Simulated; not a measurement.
**Quasiparticle gap of SnGe (honeycomb monolayer)**

Wanted: the gap of SnGe (honeycomb monolayer) with a many-body correction, and the time that it takes.

Method: PBEsol, then G0W0 on it, plane waves, PAW.

### Step 1. The starting structure

The cell holds 2 atoms: 1 Sn and 1 Ge. Cell: a = 4.302 Å, b = 4.302 Å, c = 24.700 Å, α = 90.0°, β = 90.0°, γ = 120.0°. Vacuum lies along c.

Structure file:

```cif
data_structure
_symmetry_space_group_name_H-M 'P 1'
_symmetry_Int_Tables_number 1
_cell_length_a 4.3016
_cell_length_b 4.3016
_cell_length_c 24.7000
_cell_angle_alpha 90.000
_cell_angle_beta 90.000
_cell_angle_gamma 120.000
_cell_volume 395.80
loop_
_atom_site_label
_atom_site_type_symbol
_atom_site_fract_x
_atom_site_fract_y
_atom_site_fract_z
_atom_site_occupancy
Sn1 Sn 0.33333 0.66667 0.48485 1
Ge2 Ge 0.66667 0.33333 0.51515 1
```

The structure was relaxed with PBEsol. The runs that relaxed it are not among those shown. The Coulomb interaction is cut off across the vacuum.

The logs state that the PAW files were generated under PBE.

### Step 2. The PBEsol band structure

Levels along a band path and on the mesh show where this functional puts the band edges.

This step: DFT, PBEsol, plane waves, PAW; PAW set soft_1.

Contents of input.yaml:

```yaml
crystal:
  lattice:
    - [4.3015682182, 0.0, 0.0]
    - [-2.1507841091, 3.725267353, 0.0]
    - [0.0, 0.0, 24.7]
  atoms:
    - { symbol: Sn, position: [0.3333333333, 0.6666666667, 0.484847451] }
    - { symbol: Ge, position: [0.6666666667, 0.3333333333, 0.515152549] }
  periodic: [true, true, false]
kpoints:
  mp_grid: { grid: [6, 6, 1] }
  band_path:
    path:
      - [0, 0, 0]
      - [0.5, 0, 0]
      - [0.3333333333333, 0.3333333333333, 0]
      - [0, 0, 0]
    npoints: 10
hamiltonian:
  xc: pbesol
  pseudopotentials: { kind: paw, paw: { folder: soft_1 }, xc_functional: pbe }
scf:
  occupations: { method: fermi_dirac, width: 0.02 }
  n_extra_bands: 4
output:
  eigenvalues: true
  write_density: true
  write_potential: true
  elf: true
  volumetric_format: npy
```

Command:

```bash
$ dft run input.yaml --threads 8 --pin off --max-ram 17510MiB --backend cpu --events-out ev --progress --plain --runs-dir out
```

Numbers of over 12 decimals in the logs are rounded to 6 here.

The program printed:

```text
scf.n_extra_bands = 4 over 14 filled bands (N_el = 28.0): the run solves 18 bands
Engine: dft, aarch64-unknown-linux-gnu
Pseudopotentials: kind: paw
Pseudopotential: Sn, paw, valence charge 14, recommended cutoff 420 eV (normal), soft_1/Sn.paw
Pseudopotential: Ge, paw, valence charge 14, recommended cutoff 420 eV (normal), soft_1/Ge.paw
Functional definition: PBEsol
  exchange = pbesol_x
  correlation = pbesol_c
Crystal: 2 atoms, lattice volume = 395.805 Å³
Basis set: ecut = 420 eV, 7673 PW (Γ)
Bands: 18, of which v1, the nominal top of the filled ones, is band 14 counted from 1 (13 counted from 0)
Symmetry: 6 space group operations
Space group: P3m1 (ITA 156), of the structure as read, at distance tolerance 7.3e-5 Å
k-points: 7 of 36 (time reversal used)
Non-local potential: Sn, projectors of the file, l = 0: 2, l = 1: 2, l = 2: 2, l = 3: 1
Non-local potential: Ge, projectors of the file, l = 0: 2, l = 1: 2, l = 2: 3, l = 3: 1
PAW form: soft (Blöchl's): semilocal exchange-correlation on the pseudo side does not see the compensation charge
PAW frozen core: Sn, regenerated for the run's functional, and the local potential with it (the file was generated under x = pbe(κ = 0.804, μ = 0.219515), c = pbe(β = 0.066725))
PAW frozen core: Ge, regenerated for the run's functional, and the local potential with it (the file was generated under x = pbe(κ = 0.804, μ = 0.219515), c = pbe(β = 0.066725))
PAW one-centre angular grid: Sn, 590 points (default); XC on 64 Gauss nodes
PAW one-centre angular grid: Ge, 590 points (default); XC on 64 Gauss nodes
Initial density: superposition of atomic densities (neutral atoms: chi_scale 0, normalization atom)
Initial wavefunctions: pseudopotential atomic-orbital guess
Functional: x = pbesol(κ = 0.804, μ = 0.123457), c = pbesol(β = 0.046)
iter 1 solved again at ethr=2.79e-3 eV; its pass at ethr=3.10e-3 eV (dr2=7.80e-1 eV) is discarded
SCF iter   1: F=—  HF=-10202.365885 eV  |F-HF|=—  |Δ(HF+E_count)|=         —  Δρ=1.06e-2  dr2=7.92e-1  ethr=2.79e-3  ⟨swp⟩=1.0  Hψ=1117  notcnv=0
preconditioner: auto → Resta (q_TF=auto, 1.755 Å⁻¹)  ε∞=1.4  [insulator: Δε(μ)=0.354 eV  Ē_g=8.114 eV  σ=0.020 eV  W_gap=1.00  n_scr=30 (ndim 8)  ℏωp=5.3 eV  f_vac=0.777  D(μ)=0.00/eV (n_scr^D=0)  ε∞_Penn≈1.4  vacuum switching on, ρ_ref=4.8e-3 e/Å³]
SCF iter   2: F=—  HF=-10202.211219 eV  |F-HF|=—  |Δ(HF+E_count)|=   1.55e-1  Δρ=5.62e-3  dr2=3.74e-1  ethr=2.79e-3  ⟨swp⟩=4.1  Hψ=282  notcnv=0
preconditioner: auto → LDOS  [metal: Δε(μ)=0.022 eV  Ē_g=7.881 eV  σ=0.020 eV  W_gap=0.27  n_scr=30 (ndim 8)  ℏωp=5.3 eV  f_vac=0.783  D(μ)=2.58/eV (n_scr^D=8)  β→1.0]
SCF iter   3: F=—  HF=-10202.149654 eV  |F-HF|=—  |Δ(HF+E_count)|=   6.16e-2  Δρ=1.87e-3  dr2=3.51e-2  ethr=1.34e-3  ⟨swp⟩=3.0  Hψ=211  notcnv=0
SCF iter   4: F=—  HF=-10202.149204 eV  |F-HF|=—  |Δ(HF+E_count)|=   4.50e-4  Δρ=4.75e-4  dr2=7.97e-4  ethr=1.25e-4  ⟨swp⟩=5.0  Hψ=309  notcnv=0
SCF iter   5: F=—  HF=-10202.149298 eV  |F-HF|=—  |Δ(HF+E_count)|=   9.43e-5  Δρ=2.36e-4  dr2=2.02e-4  ethr=2.85e-6  ⟨swp⟩=3.1  Hψ=310  notcnv=0
SCF iter   6: F=—  HF=-10202.149163 eV  |F-HF|=—  |Δ(HF+E_count)|=   1.35e-4  Δρ=9.17e-5  dr2=3.91e-5  ethr=7.21e-7  ⟨swp⟩=2.6  Hψ=259  notcnv=0
SCF iter   7: F=—  HF=-10202.149104 eV  |F-HF|=—  |Δ(HF+E_count)|=   5.95e-5  Δρ=1.89e-5  dr2=2.28e-6  ethr=1.40e-7  ⟨swp⟩=2.6  Hψ=247  notcnv=0
SCF iter   8: F=—  HF=-10202.149104 eV  |F-HF|=—  |Δ(HF+E_count)|=   1.16e-7  Δρ=4.86e-6  dr2=1.75e-7  ethr=8.15e-9  ⟨swp⟩=2.7  Hψ=248  notcnv=0
SCF iter   9: F=-10202.149104 eV  HF=-10202.149104 eV  |F-HF|=1.21e-9  |Δ(HF+E_count)|=   4.45e-8  Δρ=9.46e-7  dr2=4.81e-9  ethr=3.57e-10  ⟨swp⟩=7.4  Hψ=515  notcnv=0
SCF 1 converged in 9 iterations: F = -10202.149104 eV  dr2 = 4.81e-9
  greatest PAW one-centre occupation: 0.998 electrons in one spin orbital (limit 2), on the Ge atom at site 1 (counted from 0), in its partial waves of l = 2
NSCF: frozen V_eff on 31 k-points
WARN: The output density's exchange-correlation potential varies sharply where the density is thin. Do not read a vacuum level from v_tot or v_xc, or from such a field of the output density. On a cell that repeats whose density bears no net charge and no dipole along the vacuum's axis use v_es (v_loc + v_h of the components); under efield.dipole_correction with no amplitude use v_es + v_field, which holds any externa [...]
SCF converged after 9 iterations
Free energy (F): -10202.149104 eV
Harris-Foulkes:  -10202.149104 eV  (|F-HF|=1.21e-9)
Internal energy: -10202.148919 eV  (E = F + TS)
E sigma→0 (E₀):  -10202.149011 eV
Entropy (-TS):   -0.000185 eV (-0.093 meV/atom)
Fermi energy:    -4.402130 eV
--- Per-component energies (eV) ---
  E_band       = -614.131461
  E_kinetic    = 259.474601
  E_local      = -27592.190780  (includes V_loc(G=0)·N_el)
  E_nonlocal   = 364.310827
  E_hartree    = 13554.445163
  E_xc         = -194.388648
  E_vxc        = -143.527960  (∫ρ·V_xc dr)
  E_paw        = -6265.946302  (= ΣΔE_a)
  E_vpaw       = -611.086609  (= ΣTr[D̂ρ^β])
  E_aug_tail   = 0.000309  (compensation charges beyond the density's cutoff)
  E_ewald      = 9670.943134
  E_core_change = 1.202777  (= ΣΔE_core)
  E_smearing   = -0.000185  (= −TS)
  E_closure    = 0.000000  (closes the sum)
  Σ components = -10202.149104   (vs F -10202.149104, Δ=0.00e0)
--- Band table (eV; the first three rows and the last of 7) ---
  k-point 0: bands = [... 10 lower, -14.8112, -7.7138, -4.7078, -4.7078, -4.0230, -2.1571, -0.7435, -0.7435]
  k-point 1: bands = [... 10 lower, -14.5394, -8.1461, -6.2083, -5.1978, -2.6422, -2.1067, -0.6544, 0.0925]
  k-point 2: bands = [... 10 lower, -13.7690, -9.9229, -6.0210, -5.8827, -3.1609, -2.4539, 0.0001, 0.9666]
  k-point 6: bands = [... 10 lower, -12.4489, -11.5683, -7.7224, -4.5012, -4.3030, -0.3598, 1.1202, 1.1802]
```

It took 2.4 s on 8 threads of Arm Neoverse V2, shared host; peak memory 0.64 GiB.

The column dr2 measures how far the density is from self-consistency, as an energy; F and HF (Harris–Foulkes) agree once it is small.

Numbers from this step:

```yaml
filled_bands: 14
gap: 0.1982 eV
valence_top_at: K
conduction_bottom_at: K
least_direct_gap: 0.1982 eV
cell_height: 24.7 Å
thickness_between_outer_atoms: 0.7485 Å
ionisation_potential_top_face: 4.649 eV
electron_affinity_top_face: 4.451 eV
```

Over mesh and path the gap is 0.198 eV, direct, at k = (0.333, 0.333, 0.000). The program's warnings for this run: xc potential rough in thin density.

The electronic bands at the labelled points (eV, zero at the top of the highest nominally filled band):

```
  point  band 11  band 12  band 13  band 14  band 15  band 16  band 17  band 18
      Γ   -10.31    -3.21    -0.21    -0.21     0.48     2.34     3.76     3.76
halfway    -9.71    -4.47    -1.78    -1.07     1.71     2.30     4.30     4.96
      M    -8.53    -6.63    -1.65    -0.99     0.75     1.67     5.13     6.05
halfway    -8.33    -6.74    -2.64    -0.57     0.64     3.18     4.70     5.75
      K    -7.95    -7.07    -3.22     0.00     0.20     4.14     5.62     5.68
halfway    -9.51    -4.84    -1.74    -1.60     1.97     3.14     3.72     4.93
      Γ   -10.31    -3.21    -0.21    -0.21     0.48     2.34     3.76     3.76
```

The electronic bands as a text plot (rows in eV, shown from -8.0 to 3.8 only):

```
    3.5 |+++++++                    +             +++++++++++++++
    3.0 |                          +                ++
    2.5 |+++++++++++            +++                   +++++++++++
    2.0 |     ++++  ++++++     +                    +++++++
    1.6 |   ++    ++++    +++++                   ++       ++
    1.1 | ++          ++++++                 +++++           +++
    0.6 |+                  ++++++++++++   ++                   +
    0.1 |                               +++
   -0.4 |*******                   *****   ****            ******
   -0.9 |       ****      *********            ***       **  ***
   -1.4 |   ****    ********                      *******  **
   -1.9 |       ******      ****                    *******
   -2.4 |                       ***            *****
   -2.9 |                          ***       **
   -3.3 |*******                      *******              ******
   -3.8 |       **                                       **
   -4.3 |         **                                  ***
   -4.8 |           **                              **
   -5.3 |                                         **
   -5.8 |             **                       ***
   -6.3 |               ****                 **
   -6.8 |                   ************   **
   -7.3 |                               ***
   -7.8 |                               ***
         Γ                   M           K                      Γ
```

Electrostatic potential energy in the ca plane at fractional y = 0.333, with atoms of Ge within 0.2 Å of it. With pseudopotentials it is smooth inside the atoms' cores, unlike the true potential.

Ten even steps from '0' (-22 eV) to '9' (0 eV), each cell a mean:
```
99999999999999999999876678999999999999999999
99999999999999999999851014899999999999999999
99999999999999999998610000689999999999999999
99999999999999999998500000589999999999999999
99999999999999999998610001689999999999999999
99999999999999999999852115899999999999999999
99999999999999999999877678999999999999999999
99999999999999999998777889999999999999999999
99999999999999999988767789999999999999999999
99999999999999999988767889999999999999999999
99999999999999999998877889999999999999999999
```
Columns run along c (16.0 Å, from fractional 0.18 to 0.82 of the cell; values clipped at the 3rd and 97th percentile), rows up along a (4.3 Å). Atoms in or near the plane, at fractional coordinates: Ge at (0.52, 0.67).

ELF in the ca plane at fractional y = 0.333, with atoms of Ge within 0.2 Å of it. It is the smooth field of the valence electrons, not physical close to the nuclei.

Ten even steps from '0' (0.00) to '9' (0.70), each cell a mean:
```
00000000000000002356788888863100000000000000
00000000000000001245666678986310000000000000
00000000000000001234553347998520000000000000
00000000000000001234543636898520000000000000
00000000000000001235554347997420000000000000
00000000000000001346777678986310000000000000
00000000000000012356788888753100000000000000
00000000000000012466666665321000000000000000
00000000000000013566554432100000000000000000
00000000000000013566555442100000000000000000
00000000000000012466667765421000000000000000
```
Columns run along c (16.0 Å, from fractional 0.18 to 0.82 of the cell), rows up along a (4.3 Å). Atoms in or near the plane, at fractional coordinates: Ge at (0.52, 0.67).

### Step 3. G0W0 on the 6×6×1 mesh

G0W0 replaces the xc potential by a self-energy built once from the orbitals of the start. Levels are corrected in the window of bands that the input names, at points of the mesh.

This step: G0W0 on PBEsol, plane waves, PAW; PAW set soft_1.

input.yaml, the sections that differ from step 2:

```yaml
kpoints:
  mp_grid: { grid: [6, 6, 1] }
scf:
  occupations: { method: fixed }
  convergence: { dr2_threshold: 1.0e-10 }
gw:
  n_empty_bands: 767
  ecut_chi: 90.0
  qp_bands: [v2, c2]
  qp_kpoints: band_edges
  screening: { model: contour_deformation }
# crystal, hamiltonian: as in step 2
# output: removed
```

The program printed:

```text
[...]
Crystal: 2 atoms, lattice volume = 395.805 Å³
Basis set: ecut = 420 eV, 7673 PW (Γ)
Bands: 18, of which v1, the nominal top of the filled ones, is band 14 counted from 1 (13 counted from 0)
Symmetry: 6 space group operations
[...]
k-points: 7 of 36 (time reversal used)
[...]
SCF iter  10: F=-10202.149072 eV  HF=-10202.149072 eV  |F-HF|=1.09e-11  |Δ(HF+E_count)|=  3.91e-10  Δρ=1.33e-7  dr2=7.79e-11  ethr=1.00e-12  ⟨swp⟩=14.9  Hψ=808  notcnv=0
SCF 1 converged in 10 iterations: F = -10202.149072 eV  dr2 = 7.79e-11
[...]
NSCF: frozen V_eff on 7 k-points
G₀W₀ screening: q 1/7
[... further progress lines ...]
SCF converged after 10 iterations
Free energy (F): -10202.149072 eV
[...]
Internal energy: -10202.149072 eV  (E = F + TS)
E sigma→0 (E₀):  -10202.149072 eV
Fermi energy:    -4.500768 eV
[...]
--- Band table (eV; the first three rows and the last of 7) ---
  k-point 0: bands = [... 10 lower, -14.8111, -7.7137, -4.7076, -4.7076, -4.0229, -2.1570, -0.7434, -0.7434]
  k-point 1: bands = [... 10 lower, -14.5392, -8.1460, -6.2082, -5.1977, -2.6420, -2.1066, -0.6543, 0.0922]
  k-point 2: bands = [... 10 lower, -13.7688, -9.9228, -6.0208, -5.8825, -3.1608, -2.4537, 0.0000, 0.9665]
  k-point 6: bands = [... 10 lower, -12.4485, -11.5684, -7.7222, -4.5008, -4.3032, -0.3598, 1.1204, 1.1802]
--- G₀W₀: contour deformation, 8 samples at zero and on the imaginary axis and 2 off it, 36 q-points, 767 empty bands' worth ---
  eigenvalues of the whole cell's RPA ε∞ on this k-mesh (on a slab, of 1 + 4πα/V) = 1.1315, 144.6163, 144.6163; static W/v taken at q = 0 is 0.146685
  bands read: the sum over 781 bands ends inside a degenerate multiplet in 1 slot, whose members it reads at an even weight; the widest, k=0: bands 781 to 782 (counted from 1) at 1/2 each
  gw.qp_kpoints: band_edges: 6 of 7 stored k-points solved, in 1 pass; an edge of the gap read off the rows below is read off those points alone
    valence top: of the k-points left out ik 4 came nearest to being solved in a further pass, in band 14 (counted from 1, as in the quasiparticle table): it holds the edge there only if its correction is more favourable than any solved in that band by at least 1.597 eV; those differ by 0.050 eV
    conduction bottom: of the k-points left out ik 4 came nearest to being solved in a further pass, in band 15 (counted from 1, as in the quasiparticle table): it holds the edge there only if its correction is more favourable than any solved in that band by at least 1.771 eV; those differ by 0.229 eV
  `?` marks the rows in doubt; gw_qp.tsv's column doubts and the gw_qp event give each row's grounds
    ik  band        ε_KS         Σx   Σc(E_QP)       V_xc       Z   E_QP_lin       E_QP  E_QP is
     0    13     -4.7076   -14.8337     0.9173   -13.7427  0.5825    -4.8934    -4.8814  root ?
     0    14     -4.7076   -14.8337     0.9173   -13.7427  0.5825    -4.8934    -4.8814  root ?
     0    15     -4.0229    -9.8812    -3.4103   -13.4357  0.5932    -3.8716    -3.8787  root ?
     0    16     -2.1570    -4.1987    -3.3773    -7.4090  0.5475    -2.3145    -2.3240  root ?
     1    13     -6.2082   -12.7006     1.5288   -11.0147  0.5467    -6.3754    -6.3653  root ?
     1    14     -5.1977   -14.6008     1.1080   -13.3189  0.5710    -5.3842    -5.3716  root ?
     1    15     -2.6420    -8.8210    -3.7319   -12.6306  0.5851    -2.5628    -2.5643  root ?
     1    16     -2.1066    -5.3620    -3.6948    -8.9210  0.5444    -2.2375    -2.2424  root ?
     2    13     -6.0208   -11.9678     1.4015   -10.4465  0.5003    -6.1462    -6.1407  root ?
     2    14     -5.8825   -14.5259     1.4729   -12.8817  0.5500    -6.0660    -6.0539  root ?
     2    15     -3.1608    -7.8043    -3.5297   -11.3311  0.5567    -3.1637    -3.1637  root ?
     2    16     -2.4537    -6.8879    -3.9001   -10.7532  0.5829    -2.4880    -2.4885  root ?
     3    13     -6.1510   -14.5233     1.6197   -12.7340  0.5439    -6.3329    -6.3206  root ?
     3    14     -5.4863   -11.9320     0.7952   -11.0129  0.5467    -5.6157    -5.6102  root ?
     3    15     -3.7551    -7.4635    -3.0286   -10.4180  0.5609    -3.8273    -3.8292  root ?
     3    16     -2.8309    -7.3736    -3.7210   -11.1284  0.5812    -2.7971    -2.7972  root ?
     5    13     -7.0400   -14.0129     1.9856   -11.8876  0.5411    -7.1857    -7.1797  root ?
     5    14     -5.3255   -11.5068     0.6961   -10.6730  0.5425    -5.4704    -5.4632  root ?
     5    15     -3.5536    -7.8652    -3.1069   -10.9030  0.5482    -3.6206    -3.6226  root ?
     5    16     -1.2971    -7.6817    -4.2424   -11.9676  0.5799    -1.2533    -1.2536  root ?
     6    13     -7.7222   -13.8866     2.4474   -11.3481  0.4784    -7.8159    -7.8134  root ?
     6    14     -4.5008   -11.0925    -0.0472   -11.0152  0.5612    -4.6305    -4.6253  root ?
     6    15     -4.3032    -8.3448    -2.4864   -10.7467  0.5675    -4.3855    -4.3877  root ?
     6    16     -0.3598    -3.9166    -3.7486    -7.5417  0.5970    -0.4781    -0.4833  root ?
```

Wall time 6.4 min (8 threads); peak memory 14 GiB.

This step gave:

```yaml
bands_summed: 781
plane_waves_in_the_screening_matrix: 777
q_points_in_the_mesh: 36
g0w0_gap_over_the_corrected_points: 0.2376 eV
k_of_the_valence_top: 0.3333, 0.3333, 0
k_of_the_conduction_bottom: 0.3333, 0.3333, 0
starting_gap_on_the_mesh: 0.1975 eV
z_at_the_valence_top: 0.5612
z_at_the_conduction_bottom: 0.5675
least_direct_g0w0_gap_over_the_corrected_points: 0.2376 eV
```

Over 6 of 7 irreducible mesh points the G0W0 gap is 0.238 eV, direct, at k = (0.333, 0.333, 0.000). The PBEsol gap of this run on the mesh is 0.198 eV. The two states that bound the G0W0 gap lie that far apart at the start, so the correction of the gap is 0.238 − 0.198 = +0.040 eV. The start of this run differs from the step before in occupations. The program marks 24 of the 24 corrected levels as in doubt (Z under floor), among them the valence top and conduction bottom.

Labels follow the order of the start: v1 is the top filled band, c1 the lowest empty one; levels that stay degenerate share a row, the window can cut a multiplet, doubted levels are not marked in this list, bands outside the window were not corrected, and the list may be a part of the corrected levels. Levels before and after the correction, in eV, zero at the valence-band top of each column:

```
           conduction bottom  valence top
Kohn-Sham               0.20         0.00
     G0W0               0.24         0.00
```

```
                        level  occupation  energy (eV)
Kohn-Sham  (0.333 0.333 0) v2           2       -3.221
Kohn-Sham  (0.333 0.333 0) v1           2        0.000
Kohn-Sham  (0.333 0.333 0) c1           0        0.198
Kohn-Sham  (0.333 0.333 0) c2           0        4.141
     G0W0  (0.333 0.333 0) v2           2       -3.188
     G0W0  (0.333 0.333 0) v1           2        0.000
     G0W0  (0.333 0.333 0) c1           0        0.238
     G0W0  (0.333 0.333 0) c2           0        4.142
```

The parts of the quasiparticle energy for the two states that bound the G0W0 gap, in eV on the run's own scale (QP = start + Σx + Σc − Vxc, with Σc at the quasiparticle energy):

```
             edge                      k  band   start       Σx      Σc      Vxc      Z      QP
      valence top  (0.333, 0.333, 0.000)    14  −4.501  −11.092  −0.047  −11.015  0.561  −4.625
conduction bottom  (0.333, 0.333, 0.000)    15  −4.303   −8.345  −2.486  −10.747  0.568  −4.388
```

[end of part 1 of 2]

[Paths, hosts, dates, memory and timing lines, banners, echoed tables and standing remarks are left out of the program output.]

[Logs are printed without paths, hosts, clocks, repeated set-up lines and the standing remarks that a program may print on its own settings, such as how far it seeks lower states.]

[Runs of the session that timed out or met a known fault of the program may be left out.]

[Cells called generated may have been cut or substituted from an entry of the Crystallography Open Database or the Materials Project.]

[Hosts, paths, dates, database ids (printed as entryN), source tags and the programs' standing remarks are cut or masked in the printed files.]
